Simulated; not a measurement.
## Bi2Te2PbS2 (R-3m): the dielectric response by several routes

Wanted: ε∞ of Bi2Te2PbS2 (R-3m) from perturbation theory, a sum over states and the RPA step of G0W0, with cost.

Calculated with an electronic-structure code; linear response on PBE, plane waves, PAW.

### Step 1. The structure

The structure is trigonal, space group R-3m (No. 166). Conventional cell: a = 4.270 Å, b = 4.270 Å, c = 40.413 Å, α = 90.00°, β = 90.00°, γ = 120.00°. Bi has 3 S at 3.02 Å and 3 Te at 3.04 Å nearest. Nearest to Te lie 3 Bi at 3.04 Å. Nearest to Pb lie 6 S at 2.99 Å. Nearest to S lie 3 Pb at 2.99 Å and 3 Bi at 3.02 Å. Farther neighbours and most contacts between anions are not listed.

The cell and positions come from the Crystallography Open Database and are kept as given unless a step says otherwise. Spin-orbit coupling is left out unless a step names it. The default PAW set here is soft_2. Its files were made with PBE.

### Step 2. Response to a homogeneous field

ε∞ sets how strongly the crystal screens. Perturbation theory gives it with local fields and without a sum over empty bands.

This step: dielectric response by perturbation theory, PBE, plane waves, PAW.

File input.yaml:

```yaml
crystal:
  lattice:
    - [2.13505, 1.2326716922, 13.4709566667]
    - [-2.13505, 1.2326716922, 13.4709566667]
    - [0.0, -2.4653433845, 13.4709566667]
  atoms:
    - { symbol: Bi, position: [0.58139, 0.58139, 0.58139] }
    - { symbol: Bi, position: [0.41861, 0.41861, 0.41861] }
    - { symbol: Te, position: [0.87066, 0.87066, 0.87066] }
    - { symbol: Te, position: [0.12934, 0.12934, 0.12934] }
    - { symbol: Pb, position: [0.0, 0.0, 0.0] }
    - { symbol: S, position: [0.29134, 0.29134, 0.29134] }
    - { symbol: S, position: [0.70866, 0.70866, 0.70866] }
kpoints:
  mp_grid: { grid: [6, 6, 6] }
hamiltonian:
  xc: pbe
scf:
  occupations: { method: fixed }
dielectric: {}
```

Launch:

```
> dft run input.yaml --threads 3 --pin off --max-ram 64512MiB --backend cuda --events-out ev --progress --plain --runs-dir out --devices 1 --max-vram 24GiB  # rebuilt from the run's record
```

Numbers of over 12 decimals in the logs are rounded to 6 here.

The program printed:

```text
GPUs: using 1 of 1 available (devices: 1).
Engine: dft, x86_64-unknown-linux-gnu
Pseudopotentials: kind: paw
Pseudopotential: Bi, paw, valence charge 15, recommended cutoff 420 eV (normal), Bi.paw
Pseudopotential: Te, paw, valence charge 16, recommended cutoff 420 eV (normal), Te.paw
Pseudopotential: Pb, paw, valence charge 14, recommended cutoff 420 eV (normal), Pb.paw
Pseudopotential: S, paw, valence charge 6, recommended cutoff 420 eV (normal), S.paw
Functional definition: PBE
  parameter kappa = 0.804
  parameter beta = 0.066725
  exchange = pbe_x(kappa = kappa, mu = beta*pi^2/3)
  correlation = pbe_c(beta = beta)
device memory: the entry about to start is reckoned to put 10.1 GiB on a device that reports 67.5 GiB free (of which the cap on the GPU budget leaves the run 24.0 GiB)
GPU FFT provider: cuFFT
GPU libraries: cuBLAS 13.8.2, cuFFT 12.4.0, cuSOLVER 12.3.4
Crystal: 7 atoms, lattice volume = 212.718 Å³
Basis set: ecut = 420 eV, 4143 PW (Γ), exchange–correlation on 192×192×192 points (8 copies of the dense FFT grid, shifted against one another)
Bands: 53, of which v1, the nominal top of the filled ones, is band 44 counted from 1 (43 counted from 0)
Symmetry: 12 space group operations
k-points: 68 of 216 (irreducible under 2 space group operations, time reversal used)
Non-local potential: Bi, projectors of the file, l = 0: 2, l = 1: 2, l = 2: 2, l = 3: 2
Non-local potential: Te, projectors of the file, l = 0: 2, l = 1: 2, l = 2: 2, l = 3: 2
Non-local potential: Pb, projectors of the file, l = 0: 2, l = 1: 2, l = 2: 2, l = 3: 2
Non-local potential: S, projectors of the file, l = 0: 2, l = 1: 2, l = 2: 2
PAW form: soft (Blöchl's): semilocal exchange-correlation on the pseudo side does not see the compensation charge
PAW one-centre angular grid: Bi, 590 points (default); XC on 64 Gauss nodes
PAW one-centre angular grid: Te, 590 points (default); XC on 64 Gauss nodes
PAW one-centre angular grid: Pb, 590 points (default); XC on 64 Gauss nodes
PAW one-centre angular grid: S, 110 points (default); XC on 64 Gauss nodes
Initial density: superposition of atomic densities (neutral atoms: chi_scale 0, normalization atom), corrected by the library's trained network
Initial wavefunctions: pseudopotential atomic-orbital guess
GPU buffer pool allocated for 884736 grid points (all kernels)
GPU transforms: local potential and band sums: pruned to the plane-wave sphere, on 96×96×96
Functional: x = pbe(κ = 0.804, μ = 0.219515), c = pbe(β = 0.066725)
SCF iter   1: F=—  HF=-52466.089358 eV  |F-HF|=—  |Δ(HF+E_count)|=         —  Δρ=1.07e-3  dr2=4.43e-3  ethr=1.77e-3  ⟨swp⟩=4.9  Hψ=12660  notcnv=0  defer=445
preconditioner: auto → Resta (q_TF=auto, 2.355 Å⁻¹)  ε∞=3.7  [insulator: Δε(μ)=0.336 eV  Ē_g=10.656 eV  n_scr=52 (ndim 8)  ℏωp=17.6 eV  f_vac=0.012  ε∞_Penn≈3.7]
SCF iter   2: F=—  HF=-52466.087974 eV  |F-HF|=—  |Δ(HF+E_count)|=   1.38e-3  Δρ=5.18e-4  dr2=5.50e-4  ethr=5.04e-6  ⟨swp⟩=3.0  Hψ=7470  notcnv=0  defer=474
SCF iter   3: F=—  HF=-52466.088435 eV  |F-HF|=—  |Δ(HF+E_count)|=   4.62e-4  Δρ=2.33e-4  dr2=2.03e-4  ethr=6.25e-7  ⟨swp⟩=2.0  Hψ=4232  notcnv=0  defer=474
SCF iter   4: F=—  HF=-52466.088684 eV  |F-HF|=—  |Δ(HF+E_count)|=   2.48e-4  Δρ=1.21e-4  dr2=2.53e-4  ethr=2.31e-7  ⟨swp⟩=2.0  Hψ=4220  notcnv=0  defer=390
SCF iter   5: F=—  HF=-52466.088415 eV  |F-HF|=—  |Δ(HF+E_count)|=   2.69e-4  Δρ=4.43e-5  dr2=6.84e-6  ethr=2.31e-7  ⟨swp⟩=2.0  Hψ=3828  notcnv=0  defer=263
SCF iter   6: F=—  HF=-52466.088815 eV  |F-HF|=—  |Δ(HF+E_count)|=   4.01e-4  Δρ=1.29e-5  dr2=4.66e-7  ethr=7.77e-9  ⟨swp⟩=2.0  Hψ=6392  notcnv=0  defer=209
SCF iter   7: F=—  HF=-52466.088816 eV  |F-HF|=—  |Δ(HF+E_count)|=   4.30e-7  Δρ=3.70e-6  dr2=7.66e-8  ethr=5.30e-10  ⟨swp⟩=2.0  Hψ=6392  notcnv=0  defer=209
SCF iter   8: F=—  HF=-52466.088816 eV  |F-HF|=—  |Δ(HF+E_count)|=   4.89e-8  Δρ=8.77e-7  dr2=3.73e-9  ethr=8.71e-11  ⟨swp⟩=2.0  Hψ=4684  notcnv=0  defer=209
SCF iter   9: F=—  HF=-52466.088816 eV  |F-HF|=—  |Δ(HF+E_count)|=   3.62e-9  Δρ=3.02e-7  dr2=4.80e-10  ethr=4.24e-12  ⟨swp⟩=2.0  Hψ=5948  notcnv=0  defer=209
SCF iter  10: F=-52466.088816 eV  HF=-52466.088816 eV  |F-HF|=7.28e-12  |Δ(HF+E_count)|=  1.46e-10  Δρ=1.13e-7  dr2=5.26e-11  ethr=1.00e-12  ⟨swp⟩=11.4  Hψ=14950  notcnv=0
SCF 1 converged in 10 iterations: F = -52466.088816 eV  dr2 = 5.26e-11
  greatest PAW one-centre occupation: 0.998 electrons in one spin orbital (limit 2), on the Te atom at site 2 (counted from 0), in its partial waves of l = 2
the response reads at least the filled bands of the reference SCF and the lowest empty band at each k-point, and that SCF's band table does not vouch for those bands. The notice of the band table in this run's record says why
device memory: the entry about to start is reckoned to put 1.4 GiB on a device that reports 67.2 GiB free (of which the cap on the GPU budget leaves the run 23.8 GiB)
NSCF: frozen V_eff on 1 k-points
device memory: the entry about to start is reckoned to put 1.4 GiB on a device that reports 67.2 GiB free (of which the cap on the GPU budget leaves the run 23.8 GiB)
NSCF: frozen V_eff on 1 k-points
device memory: the entry about to start is reckoned to put 1.4 GiB on a device that reports 68.0 GiB free (of which the cap on the GPU budget leaves the run 23.8 GiB)
NSCF: frozen V_eff on 1 k-points
device memory: the entry about to start is reckoned to put 1.4 GiB on a device that reports 67.2 GiB free (of which the cap on the GPU budget leaves the run 23.8 GiB)
NSCF: frozen V_eff on 1 k-points
device memory: the entry about to start is reckoned to put 1.4 GiB on a device that reports 67.2 GiB free (of which the cap on the GPU budget leaves the run 23.8 GiB)
NSCF: frozen V_eff on 1 k-points
device memory: the entry about to start is reckoned to put 0.2 GiB (of the 0.5 GiB reckoned in all, the device holds 0.3 GiB already) on a device that reports 67.2 GiB free (of which the cap on the GPU budget leaves the run 23.8 GiB)
device memory: the entry about to start is reckoned to put 8.4 GiB (of the 8.6 GiB reckoned in all, the device holds 0.3 GiB already) on a device that reports 67.1 GiB free (of which the cap on the GPU budget leaves the run 23.7 GiB)
DFPT response loops at Γ: preconditioner auto → Resta (q_TF=auto, 2.355 Å⁻¹)  ε∞=13.4 (no band partly filled); β = 1.00, the filter's whole step (`scf.mixing.beta` (0.50) is not read by the response loops at its default; to damp them type it under 1.00, their step now; it binds the ground state too); Broyden in place of MSR1
── the response to a field inside a basis, on 12×12×12 k-points: an SCF that follows is theirs, and a resumed run solves both again ──
device memory: the entry about to start is reckoned to put 2.5 GiB on a device that reports 75.4 GiB free (of which the cap on the GPU budget leaves the run 23.8 GiB)
GPU FFT provider: cuFFT
GPU libraries: cuBLAS 13.8.2, cuFFT 12.4.0, cuSOLVER 12.3.4
Bands: 45, of which v1, the nominal top of the filled ones, is band 44 counted from 1 (43 counted from 0)
k-points: 182
Initial density: handed on by an earlier stage of this run
Initial wavefunctions: pseudopotential atomic-orbital guess (no wavefunctions were taken with the density)
GPU buffer pool allocated for 884736 grid points (all kernels)
GPU transforms: band sums: pruned to the plane-wave sphere, on 96×96×96
Eigensolver: Dense (182 Hₖ)
SCF iter   1: F=—  HF=-52465.744034 eV  |F-HF|=—  |Δ(HF+E_count)|=         —  Δρ=3.56e-4  dr2=1.81e-4  ethr=1.00e-1
preconditioner: auto → Resta (q_TF=auto, 2.355 Å⁻¹)  ε∞=4.7  [insulator: Δε(μ)=0.333 eV  Ē_g=9.159 eV  n_scr=52 (ndim 8)  ℏωp=17.6 eV  f_vac=0.012  ε∞_Penn≈4.7]
SCF iter   2: F=—  HF=-52465.744067 eV  |F-HF|=—  |Δ(HF+E_count)|=   3.33e-5  Δρ=1.93e-4  dr2=5.50e-5  ethr=2.06e-7
SCF iter   3: F=—  HF=-52465.744097 eV  |F-HF|=—  |Δ(HF+E_count)|=   2.95e-5  Δρ=6.30e-5  dr2=4.17e-5  ethr=6.25e-8
SCF iter   4: F=—  HF=-52465.744097 eV  |F-HF|=—  |Δ(HF+E_count)|=   9.89e-8  Δρ=2.51e-5  dr2=6.11e-6  ethr=4.74e-8
SCF iter   5: F=—  HF=-52465.744097 eV  |F-HF|=—  |Δ(HF+E_count)|=   4.84e-7  Δρ=8.54e-6  dr2=2.98e-7  ethr=6.95e-9
SCF iter   6: F=-52465.744097 eV  HF=-52465.744097 eV  |F-HF|=1.53e-8  |Δ(HF+E_count)|=   2.15e-7  Δρ=2.29e-6  dr2=2.01e-8  ethr=3.38e-10
SCF 1 converged in 6 iterations: F = -52465.744097 eV  dr2 = 2.01e-8
  greatest PAW one-centre occupation: 0.998 electrons in one spin orbital (limit 2), on the Te atom at site 3 (counted from 0), in its partial waves of l = 2
device memory: the entry about to start is reckoned to put 0.2 GiB (of the 1.3 GiB reckoned in all, the device holds 1.1 GiB already) on a device that reports 74.3 GiB free (of which the cap on the GPU budget leaves the run 22.9 GiB)
device memory: the entry about to start is reckoned to put 14.6 GiB on a device that reports 73.9 GiB free (of which the cap on the GPU budget leaves the run 22.9 GiB)
DFPT response loops at Γ: mixed as the last ones told, above
SCF converged after 10 iterations
Free energy (F): -52466.088816 eV
Harris-Foulkes:  -52466.088816 eV  (|F-HF|=7.28e-12)
Internal energy: -52466.088816 eV  (E = F + TS)
E sigma→0 (E₀):  -52466.088816 eV
Fermi energy:    8.374083 eV
--- Per-component energies (eV) ---
  E_band       = -825.513723
  E_kinetic    = 1461.498182
  E_local      = -7288.845414  (includes V_loc(G=0)·N_el)
  E_nonlocal   = 909.726814
  E_hartree    = 3284.211927
  E_xc         = -967.144210
  E_vxc        = -804.652286  (∫ρ·V_xc dr)
  E_paw        = -42253.611424  (= ΣΔE_a)
  E_vpaw       = -1671.663699  (= ΣTr[D̂ρ^β])
  E_aug_tail   = -0.001191  (compensation charges beyond the density's cutoff)
  E_ewald      = -7611.923501
  E_smearing   = -0.000000  (= −TS)
  E_closure    = 0.000000  (closes the sum)
  Σ components = -52466.088816   (vs F -52466.088816, Δ=0.00e0)
--- Band table (eV; the first three rows and the last of 68) ---
  k-point 0: bands = [... 40 lower, 7.4944, 7.4944, 7.5019, 7.9432, 9.1822, 9.6660, 9.9644, 9.9644, ... 5 higher]
  k-point 1: bands = [... 40 lower, 7.1198, 7.4144, 7.6020, 8.0319, 9.3700, 10.1105, 10.1721, 10.5539, ... 5 higher]
  k-point 2: bands = [... 40 lower, 6.9084, 7.0304, 7.1220, 7.5952, 9.8249, 10.2630, 10.5848, 10.9780, ... 5 higher]
  k-point 67: bands = [... 40 lower, 7.3217, 7.5533, 7.5533, 8.3741, 8.7089, 9.7509, 9.7509, 9.9062, ... 5 higher]
--- Dielectric response (ions clamped): 3 representative field directions + reference, inside a basis on a mesh of 1728 k-points (Σ response iterations 18) ---
  ε∞ (high-frequency dielectric tensor):
       21.604414     0.000000     0.000000
        0.000000    21.604414     0.000000
        0.000000     0.000000    16.506161
  Born effective charges Z* (e; rows j = field, columns β = displacement):
    site 0:
         5.99026    0.00000   -0.00000
         0.00000    5.99026    0.00000
        -0.00000    0.00000    2.78647
    site 1:
         5.99026    0.00000   -0.00000
         0.00000    5.99026    0.00000
         0.00000    0.00000    2.78647
    site 2:
        -2.89352   -0.00000   -0.00000
         0.00000   -2.89352   -0.00000
        -0.00000   -0.00000   -0.83295
    site 3:
        -2.89352   -0.00000   -0.00000
         0.00000   -2.89352   -0.00000
        -0.00000   -0.00000   -0.83295
    site 4:
         4.96057    0.00000   -0.00000
         0.00000    4.96057    0.00000
         0.00000    0.00000    4.29466
    site 5:
        -5.57703    0.00000   -0.00000
         0.00000   -5.57703   -0.00000
         0.00000   -0.00000   -4.10085
    site 6:
        -5.57703    0.00000    0.00000
         0.00000   -5.57703   -0.00000
        -0.00000   -0.00000   -4.10085
  Z* charge neutrality: 3.553e-2 e pre-enforcement
  solved inside a basis spanned on kpoints, on 12×12×12 k-points transformed towards the longest dipole: ε∞ is read to err by 1.9e-1, Z* by 7.7e-2 e (field_mesh: kpoints solves on kpoints); Z* is corrected for what the basis lacks
```

It took 3.7 min on 1 × NVIDIA H100 80GB HBM3 (shared by 3 runs) with 3 threads of AMD EPYC 7R13 (Zen 3), shared host; peak memory 9.4 GiB.

The column dr2 measures how far the density is from self-consistency, as an energy; F and HF (Harris–Foulkes) agree once it is small.

Numbers from this step:

| Quantity | Value |
| --- | --- |
| stated error of ε∞ | 0.19 |

One over ε∞ averages 0.05, well under the quarter of exact exchange in PBE0, which by this rule of thumb may open the gap too far.

High-frequency dielectric tensor:

```
21.60  0.00  0.00
 0.00 21.60  0.00
 0.00  0.00 16.51
```

Born effective charge (e), principal values of the symmetric part by kind of site:

| atom | atoms with these values | low | middle | high | mean |
| --- | --- | --- | --- | --- | --- |
| Bi1 | 2 | 2.79 | 5.99 | 5.99 | 4.92 |
| Te3 | 2 | -2.89 | -2.89 | -0.83 | -2.21 |
| Pb5 | 1 | 4.29 | 4.96 | 4.96 | 4.74 |
| S6 | 2 | -5.58 | -5.58 | -4.10 | -5.08 |

In full for Bi1:

```
5.99 0.00 0.00
0.00 5.99 0.00
0.00 0.00 2.79
```

### Step 3. Independent-particle spectrum

The independent-particle spectrum shows where the oscillator strength lies, before excitons and local fields.

This step: independent-particle optics on PBE, plane waves, PAW.

input.yaml, as its differences from that of step 2:

```diff
@@ -19,2 +19,4 @@
   occupations: { method: fixed }
-dielectric: {}
+  n_extra_bands: 145
+output:
+  optics: { e_range: [0, 25], de: 0.1, sigma: 0.2 }
```

The program printed:

```text
basis.fft_grid_basis auto: the FFT boxes are laid along the combinations [[1, 0, -1], [0, 1, -1], [0, 0, 1]] of the cell's own vectors, 4.270, 4.270 and 13.695 Å long. The dense box has 30×30×96 points. Along the cell's own vectors, as sized, it would have 96×96×96, 10.24 times as many. Of the 12 symmetry operations that the crystal satisfies within crystal.symmetry.tolerance (time reversal apart; of a slab, those th [...]
[...]
GPUs: using 1 of 1 available (devices: 1).
[...]
GPU FFT provider: cuFFT
GPU libraries: cuBLAS 13.8.2, cuFFT 12.4.0, cuSOLVER 12.3.4
Crystal: 7 atoms, lattice volume = 212.718 Å³
Basis set: ecut = 420 eV, 4143 PW (Γ), FFT grids on a1−a3, a2−a3, a3
Bands: 189, of which v1, the nominal top of the filled ones, is band 44 counted from 1 (43 counted from 0)
Symmetry: 12 space group operations
[...]
k-points: 32 of 216
[...]
GPU buffer pool allocated for 86400 grid points (all kernels)
[...]
SCF iter   1: F=—  HF=-52466.088705 eV  |F-HF|=—  |Δ(HF+E_count)|=         —  Δρ=1.38e-3  dr2=1.64e-2  ethr=1.77e-3  ⟨swp⟩=4.8  Hψ=20394  notcnv=0  defer=4557
[...]
SCF iter  14: F=-52466.088893 eV  HF=-52466.088893 eV  |F-HF|=0.00e0  |Δ(HF+E_count)|=  1.46e-11  Δρ=1.39e-8  dr2=5.18e-12  ethr=1.00e-12  ⟨swp⟩=1.0  Hψ=7817  notcnv=0
SCF 1 converged in 14 iterations: F = -52466.088893 eV  dr2 = 5.18e-12
[...]
Optics k sum: 0 of 32 k-points
Optics k sum: 2 of 32 k-points
[...]
Optics k sum: 32 of 32 k-points
[...]
SCF converged after 14 iterations
Free energy (F): -52466.088893 eV
[...]
Internal energy: -52466.088893 eV  (E = F + TS)
E sigma→0 (E₀):  -52466.088893 eV
Fermi energy:    8.374087 eV
[...]
--- Band table (eV; the first three rows and the last of 32) ---
  k-point 0: bands = [... 40 lower, 7.4944, 7.4944, 7.5019, 7.9432, 9.1822, 9.6660, 9.9644, 9.9644, ... 141 higher]
  k-point 1: bands = [... 40 lower, 7.1198, 7.4144, 7.6020, 8.0319, 9.3700, 10.1105, 10.1721, 10.5539, ... 141 higher]
  k-point 2: bands = [... 40 lower, 6.9084, 7.0304, 7.1220, 7.5952, 9.8249, 10.2630, 10.5848, 10.9780, ... 141 higher]
  k-point 31: bands = [... 40 lower, 7.3217, 7.5533, 7.5533, 8.3741, 8.7089, 9.7510, 9.7510, 9.9062, ... 141 higher]
```

Elapsed: 1.8 min, on 1 × NVIDIA H100 80GB HBM3 (shared by 3 runs) with 3 threads; peak memory 3.6 GiB.

Numbers from this step:

| Quantity | Value |
| --- | --- |
| ε∞ without local fields (xx, yy, zz) | 22.50, 22.50, 20.54 |
| electrons in the f-sum (xx, yy, zz) | 86.10, 86.10, 86.30 |
| bands in the explicit sum (the static value is completed to all bands) | 189 |

The sum gives ε∞ = 22.50 and 20.54 without local fields.

The ε₂ has structure finer than the step of the table below, so its rows give means over 1 eV, whole bins alone (the curve runs from 0 to 25 eV). Peaks (eV: height): xx=yy 2.4: 50.4; zz 2.6: 50.0.

Independent particles, no local fields, Gaussian width 0.2 eV. ε₂ against photon energy; means over each step:

| photon energy (eV) | xx=yy | zz |
| --- | --- | --- |
| 1 | 3.39 | 3.29 |
| 2 | 34.3 | 21.4 |
| 3 | 25.7 | 33.5 |
| 4 | 8.41 | 8.72 |
| 5 | 3.18 | 3.38 |
| 6 | 2.19 | 2.17 |
| 7 | 4.10 | 3.74 |
| 8 | 3.80 | 4.42 |
| 9 | 2.35 | 2.59 |
| 10 | 1.67 | 1.77 |
| 11 | 1.43 | 1.39 |
| 12 | 1.12 | 0.996 |
| 13 | 0.854 | 0.822 |
| 14 | 0.665 | 0.664 |
| 15 | 0.519 | 0.484 |
| 16 | 0.347 | 0.326 |
| 17 | 0.250 | 0.241 |
| 18 | 0.261 | 0.255 |
| 19 | 0.252 | 0.236 |
| 20 | 0.224 | 0.251 |
| 21 | 0.285 | 0.254 |
| 22 | 0.143 | 0.126 |
| 23 | 0.122 | 0.119 |
| 24 | 0.156 | 0.180 |

(Continued in part 2 of 2.)

[Paths, hosts, dates, memory and timing lines, banners, echoed tables and standing remarks are left out of the program output.]

[Logs are printed without paths, hosts, clocks, repeated set-up lines and the standing remarks that a program may print on its own settings, such as how far it seeks lower states.]

[Runs of the session that timed out or met a known fault of the program may be left out.]

[Cells called generated may have been cut or substituted from an entry of the Crystallography Open Database or the Materials Project.]

[Hosts, paths, dates, database ids (printed as entryN), source tags and the programs' standing remarks are cut or masked in the printed files.]
